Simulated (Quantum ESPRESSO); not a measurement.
# Cubic BaTiO₃: elastic constants C₁₁ and C₁₂ from a strained (001) layer, and the stress in a mismatched film

I want the stress in a (001) film of cubic BaTiO₃ that is forced to match a slightly different substrate. The calculation that answers this, a layer stretched in its plane and left free along its normal, should also fix two of the three elastic constants. If it does, those constants must predict what happens when the crystal is pulled along [001] or squeezed from all sides. I have separate runs for both cases, so I can check the set by hand.

## What the free face gives

In cube axes, Hooke's law for a cubic crystal has three constants. Strain along the cube edges involves only $C_{11}$ and $C_{12}$; $C_{44}$ belongs to shear and drops out here. With equal in-plane strains $\varepsilon_\parallel$ and a strain $\varepsilon_\perp$ along the normal, the free face requires

$$\sigma_\perp=C_{11}\varepsilon_\perp+2C_{12}\varepsilon_\parallel=0,$$

so that

$$D_{001}=-\frac{\varepsilon_\perp}{\varepsilon_\parallel}=\frac{2C_{12}}{C_{11}}.$$

Putting this into the in-plane stress $(C_{11}+C_{12})\varepsilon_\parallel+C_{12}\varepsilon_\perp$ gives the biaxial modulus

$$M_{001}=\frac{\sigma_\parallel}{\varepsilon_\parallel}=C_{11}+C_{12}-\frac{2C_{12}^2}{C_{11}}.$$

These are two equations for two constants.

The law is linear and the crystal is not quite. I therefore take slopes through the origin from one stretched and one compressed layer of equal strain. The third-order elastic terms add a part proportional to $\varepsilon^2$ to the response, and this cancels in the sums over $\varepsilon\varepsilon'$ and $\varepsilon\sigma$.

| quantity | symbol | value | unit | origin |
| --- | --- | --- | --- | --- |
| misfit to the substrate | $f$ | 0.3 | % | chosen condition |

Series under biaxial strain in the (001) plane: imposed strain ε, free strain ε′ (along the normal) and mean in-plane stress σ (tension positive), both from their values at ε = 0 (computed: Quantum ESPRESSO 7.5, plane waves, PseudoDojo 0.4.1 norm-conserving potentials, PBEsol, atoms relaxed at each strain):

| ε (%) | ε′ (%) | σ (GPa) | ε² | ε·ε′ | ε·σ |
| --- | --- | --- | --- | --- | --- |
| −1.0 | 0.721 | −3.718 | 1.00 | −0.721 | 3.718 |
| 1.0 | −0.673 | 3.343 | 1.00 | −0.673 | 3.343 |
| sum |  |  | 2.00 | −1.394 | 7.061 |

## The layer and the film

The strains are in per cent, which cancels in the ratio but leaves a factor of 100 in the modulus:

$$D_{001}=-\frac{\sum\varepsilon\varepsilon'}{\sum\varepsilon^2}=\frac{1.394}{2.00}=0.6970$$

$$M_{001}=100\times\frac{\sum\varepsilon\sigma}{\sum\varepsilon^2}=100\times\frac{7.061}{2.00}=353.1\ \text{GPa}$$

The film needs nothing more. I take the substrate to be the larger one, so the film is stretched, and I assume that it is coherent, with no dislocations taking up the misfit:

$$\sigma=M_{001}f=353.1\times\frac{0.3000}{100}=1.06\ \text{GPa}$$

$$|\varepsilon_\perp|=D_{001}f=0.6970\times0.3000\,\%=0.209\,\%$$

The film is in tension and thins along its normal. On a smaller substrate both signs turn round.

A real film has only one sign of strain, so the cancellation used for the slope does not help it. In the table the stresses at the two signs lie about 5 % either side of their mean size. That departure grows in proportion to strain, so at this misfit it is between 1 and 2 %: slightly less stress in tension, slightly more in compression.

## The two constants

Substituting $C_{12}=D_{001}C_{11}/2$ into the modulus gives

$$C_{11}=\frac{M_{001}}{1+D_{001}/2-D_{001}^2/2}=\frac{353.1}{1+0.6970/2-0.6970^2/2}=319.4\ \text{GPa}$$

$$C_{12}=\frac{D_{001}C_{11}}{2}=\frac{0.6970\times319.4}{2}=111.3\ \text{GPa}$$

The free strain is the delicate input, so I look at how $C_{11}$ responds to it at fixed $M_{001}$:

$$\frac{\partial\ln C_{11}}{\partial\ln D_{001}}=\frac{D_{001}(D_{001}-0.5)}{1+D_{001}/2-D_{001}^2/2}=\frac{0.1373}{1+0.6970/2-0.6970^2/2}=0.12$$

One per cent in $D_{001}$ moves $C_{11}$ by only about a tenth of a per cent, but $C_{12}$ by slightly more than one per cent.

The free edge was relaxed to a residual stress of about 0.01 GPa. Divided by $C_{11}$, that is a strain error of roughly 0.003 %, or up to half a per cent of $D_{001}$ if the residuals at the two ends do not cancel. $C_{12}$ carries about that doubt.

## Predictions for other loads

Under equal strain on all three axes, each normal stress is $(C_{11}+2C_{12})\varepsilon$, while the volume strain is $3\varepsilon$. Hence

$$3B=C_{11}+2C_{12}=319.4+2\times111.3=542.0\ \text{GPa}$$

$$B=\frac{542.0}{3}=180.7\ \text{GPa}$$

For a pull along [001] the two sides are free. Zero side stress, $(C_{11}+C_{12})\varepsilon'+C_{12}\varepsilon=0$, gives Poisson's ratio:

$$\nu=\frac{C_{12}}{C_{11}+C_{12}}=\frac{111.3}{319.4+111.3}=0.258$$

The axial stress $C_{11}\varepsilon+2C_{12}\varepsilon'$ then gives Young's modulus:

$$E_{001}=\frac{(C_{11}-C_{12})(C_{11}+2C_{12})}{C_{11}+C_{12}}=\frac{(319.4-111.3)\times542.0}{319.4+111.3}=261.9\ \text{GPa}$$

## Against the separate runs

Series under uniaxial stress along [001]: imposed strain ε, free strain ε′ (across the axis) and axial stress σ (tension positive), both from their values at ε = 0 (computed: Quantum ESPRESSO 7.5, plane waves, PseudoDojo 0.4.1 norm-conserving potentials, PBEsol, atoms relaxed at each strain):

| ε (%) | ε′ (%) | σ (GPa) | ε² | ε·ε′ | ε·σ |
| --- | --- | --- | --- | --- | --- |
| −1.0 | 0.266 | −2.732 | 1.00 | −0.266 | 2.732 |
| 1.0 | −0.250 | 2.502 | 1.00 | −0.250 | 2.502 |
| sum |  |  | 2.00 | −0.516 | 5.234 |

The same slopes through the origin give $100\times5.234/2.00=261.7$ GPa for Young's modulus and $0.516/2.00=0.258$ for Poisson's ratio.

Volume series: pressure either side of rest (computed: Quantum ESPRESSO 7.5, plane waves, PseudoDojo 0.4.1 norm-conserving potentials, PBEsol, atoms relaxed at each volume):

| V/V₀ | P (GPa) |
| --- | --- |
| 0.980 | 3.818 |
| 1.020 | −3.403 |

For the bulk modulus I divide the pressure difference by the difference in $\ln V$:

$$B=\frac{3.818+3.403}{\ln(1.020/0.980)}=180.5\ \text{GPa}$$

| quantity | this estimate | held against | unit | estimate less reference |
| --- | --- | --- | --- | --- |
| Young's modulus along [001] | 261.9 | 261.7 (a) | GPa | +0.20 (+0.1 %) |
| Poisson's ratio | 0.258 | 0.258 (a) | – | 0 (+0.0 %) |
| bulk modulus, against −ΔP/Δ ln V of the two volumes | 180.7 | 180.5 (b) | GPa | +0.20 (+0.1 %) |

(a) Full calculation: Quantum ESPRESSO 7.5, plane waves, PseudoDojo 0.4.1 norm-conserving potentials, PBEsol, atoms relaxed at each strain, slopes through the origin as in the table.

(b) Full calculation: Quantum ESPRESSO 7.5, plane waves, PseudoDojo 0.4.1 norm-conserving potentials, PBEsol, atoms relaxed at each volume.

The differences are within what the residual stress allows, so this is agreement. It shows that the tensor algebra and the relaxations are sound. It cannot show that PBEsol is right for BaTiO₃, because both sides of the comparison use it.

## What the cubic cell leaves out

The more serious limit is the phase. Cubic BaTiO₃ is the hot, paraelectric form; on cooling, a soft polar mode takes it into the ferroelectric phases. My five-atom cell was kept centred, which forbids the polar shift. It also forbids octahedral tilts, but BaTiO₃ has little tendency to tilt, so the polar shift is the omission that matters.

A polar crystal can answer a strain by changing its polarization, which makes it softer than these constants say. It also has a spontaneous strain that is not small beside the misfit chosen here. A ferroelectric film can therefore carry stress even at zero misfit, and no correction to $M_{001}$ alone would repair the estimate.

## Using the number

I would use the 1.06 GPa for a coherent film at growth temperature, above the ferroelectric transition, to judge the risk of cracking or the bow of a wafer. The film's force per unit width is this stress times its thickness. The constants belong to a static crystal at its computed rest volume, and a hot crystal is both larger and in motion.

The volume series shows what expansion alone does to the bulk modulus. The pressure at the smaller volume exceeds the tension at the larger one by a factor of 3.818 / 3.403 = 1.12. A small part of this arises because the two steps are not quite equal in $\ln V$. The rest, about a tenth, is a real fall in $B$ between the middles of the two steps, which lie about 2 % apart in volume. That makes roughly 5 % for each per cent of expansion. I also ran larger volumes, which are left out here.

I expect $M_{001}$ to fall with expansion too, which would make the 1.06 GPa too high for a given misfit. The tables hold no layer strained from an expanded cell, however, and they say nothing about thermal motion at fixed volume. The stress therefore serves for a first judgement only.

The misfit needs care as well, since the stress is proportional to it: an error of 0.03 percentage points in $f$ is already 10 % in stress. I would take $f$ from lattice parameters measured at the growth temperature, for film and substrate alike. A lattice parameter computed for a static crystal can miss the hot one by more than the whole of so small a misfit. Set against a measured substrate, it could multiply the stress or turn its sign.

In an X-ray measurement at that temperature, the normal spacing should be roughly 0.2 % below that of the unstrained cubic crystal. A clearly smaller shift would suggest that dislocations have relieved part of the misfit. For a film cooled into its ferroelectric state, I would not use this stress as a design value.

Wall times in the study that this comes from, which may hold more runs than are used here (Quantum ESPRESSO's pw.x, PBEsol, BaTiO3, 5 atoms, k-mesh 7×7×7, cutoff 1170.1 eV), on shared hosts:

| run | hardware | runs | wall time |
| --- | --- | --- | --- |
| cell relaxation | 8 MPI ranks of Arm Neoverse V2 | 1 | 18 s |
| cell relaxation and bands at fixed density | 8 MPI ranks of Arm Neoverse V2 | 7 | 28 to 51 s each |
| cell relaxation | 8 MPI ranks of Arm Neoverse V1 | 2 | 23 s each |
| relaxation of atoms and bands at fixed density | 8 MPI ranks of Arm Neoverse V1 | 7 | 19 to 21 s each |
| cell relaxation and bands at fixed density | 8 MPI ranks of Arm Neoverse V1 | 7 | 35 to 69 s each |
